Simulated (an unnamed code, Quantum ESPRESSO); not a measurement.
# 1T-SnI2, 2 layers, AA stacking: the dipole at a withheld member of a series

Method. Quantum ESPRESSO 7.5, PBE, GBRV ultrasoft. Cell and atoms are relaxed without a field with a D3(BJ) correction and then held. Sawtooth field with dipole correction, 17 Å of vacuum in the starting cell, Fermi-Dirac smearing of 0.002 Ry; bands along a path at each field. The series steps the field along the normal.

| field along the normal | dipole (e Å) |
| --- | --- |
| 0 V/Å | 0.000 |
| 0.05 V/Å | 0.055 |
| 0.1 V/Å | 0.109 |
| 0.2 V/Å | 0.218 |
| 0.3 V/Å | 0.328 |

**Question.** What is the dipole at 0.4 V/Å?

**Fit.** The rows at 0.2 V/Å and 0.3 V/Å give a slope of (0.328 − (0.218))/(0.3 − (0.2)) = 1.1, so a straight line gives 0.438 e Å. A parabola through these and the row at 0.1 V/Å gives 0.439 e Å.

**Check.** 0.437 e Å. The line misses by +0.001 and the parabola by +0.002 e Å. Both misses are under 5 % of the step from the nearer row.

Caveats: Ions are held; semilocal gaps are too small; in strong fields empty levels can belong to the vacuum; one stacking. Members without a usable value, or on the other side of zero field or charge, are not listed.

Wall times in the study that this comes from, which may hold more runs than are used here (PBE, SnI2, 6 atoms), all on 4 MPI ranks of Arm Neoverse V2, shared host:

| program | run | k-mesh | cutoff | runs | wall time |
| --- | --- | --- | --- | --- | --- |
| Quantum ESPRESSO's pw.x | SCF | 6×6×1 | 40 Ry | 11 | 45 to 90 s each |
| Quantum ESPRESSO's pp.x | post-processing | – | – | 11 | 1.1 s each |
| Quantum ESPRESSO's pw.x | bands at fixed density | – | 40 Ry | 11 | 48 to 52 s each |

Each time is that of one step. Some steps read the files of earlier runs, which need not all be listed here.
